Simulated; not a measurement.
In doubt: masses and optical values from hybrid runs of this build are listed as unsure (in some of the runs), which bears on the screening that GW takes from such a start.

Consider As (honeycomb bilayer).

The cell holds 4 atoms: 4 As. Cell: a = 3.614 Å, b = 3.614 Å, c = 34.100 Å, α = 90.0°, β = 90.0°, γ = 120.0°. Regions: layer 1 (As-hc), 2 atoms (2 As); layer 2 (As-hc), 2 atoms (2 As). Vacuum lies along c.

```xyz
4
Lattice="3.6140 0.0000 0.0000 -1.8070 3.1298 0.0000 0.0000 0.0000 34.1000" Properties=species:S:1:pos:R:3
As    0.0000    2.0866   15.7044
As    1.8070    1.0433   14.3278
As    0.0000    2.0866   19.7722
As    0.0000    0.0000   18.3906
```

The structure was relaxed with PBE-D3(BJ). The runs that relaxed it are not among those shown.

Gaps computed with an electronic-structure code without a self-energy: HSE06 0.84 eV.

Question: What gap should G0W0 on HSE06 give (6×6×1 mesh, 264 empty bands, screening to 45 eV, PAW set soft_1 files)?

About 1.38 eV: on its mesh the run moves the gap from 1.06 eV by +0.32 eV. A band edge moves to another state on the way. Bands and cutoff are finite, so the gap is not at the basis limit. The miss can reach some tenths of an eV and take either sign; the mesh is an error of its own. The mesh in the plane is coarse for a sheet; gap and any exciton binding can still move on denser ones. The many-body steps are scalar-relativistic: spin-orbit coupling is not in them.

Run times and hardware (HSE06, As, 4 atoms, k-mesh 6×6×1, cutoff 420 eV), all on 4 threads of Arm Neoverse V1, shared host:

| run | empty bands | screening cutoff | frequencies | wall time |
| --- | --- | --- | --- | --- |
| SCF and bands | – | – | – | 2.2 min |
| G0W0 | 264 | 45 eV | contour deformation | 8.2 min |

[Paths, hosts, dates, memory and timing lines, banners, echoed tables and standing remarks are left out of the program output.]

[Logs are printed without paths, hosts, clocks, repeated set-up lines and the standing remarks that a program may print on its own settings, such as how far it seeks lower states.]

[Runs of the session that timed out or met a known fault of the program may be left out.]

[Cells called generated may have been cut or substituted from an entry of the Crystallography Open Database or the Materials Project.]

[Hosts, paths, dates, database ids (printed as entryN), source tags and the programs' standing remarks are cut or masked in the printed files.]
